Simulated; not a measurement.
Records of electronic-structure calculations.

```
Lattice dynamics of (GaN)3(ZnO)1 [0001] superlattice, started as wurtzite
1.0
     3.21903    0.00000    0.00000
    -1.60951    2.78776    0.00000
     0.00000    0.00000   10.50447
Ga N O Zn
3 3 1 1
Direct
  0.33333 0.66667 0.00639
  0.66667 0.33333 0.25445
  0.33333 0.66667 0.50268
  0.33333 0.66667 0.18827
  0.66667 0.33333 0.43596
  0.33333 0.66667 0.68538
  0.66667 0.33333 0.95130
  0.66667 0.33333 0.72557
# method: DFT PBEsol, scalar-relativistic, plane waves, PAW
# program: unnamed code
# settings of one run: cutoff 420 eV, 12×12×4 k-mesh, Methfessel-Paxton occupations, smearing width 0.2 eV
# cost: 4 runs, 2.2 min in all on 8 threads of Intel Xeon 6975P-C (Granite Rapids), shared host (the runs of this entry)
# notes: The structure was built from a prototype and need not be the compound’s stable phase. With no gap, or one that is small against the smearing, the frequencies hang on the k mesh and the smearing, most of all near Kohn anomalies. A semilocal functional can close a gap that the real compound would have, so the metallic treatment may be an artefact of the level. The starting cell was built on a prototype and not taken from a measurement, so the phase need not exist. These are harmonic frequencies at zero temperature: anharmonic shifts, linewidths and thermal expansion are left out.
# space group after relaxation (within 0.01 Å): P3m1
# volume per atom: 11.8 Å³
# electronic character: no gap on this mesh
# highest optical mode at the zone centre (no LO-TO term): 711 cm⁻¹
# lowest optical zone-centre mode: 71.1 cm⁻¹
# imaginary modes at Γ (the only wavevector solved): none
```

[Logs are printed without paths, hosts, clocks, repeated set-up lines and the standing remarks that a program may print on its own settings, such as how far it seeks lower states.]

[Hosts, paths, dates, database ids (printed as entryN), source tags and the programs' standing remarks are cut or masked in the printed files.]
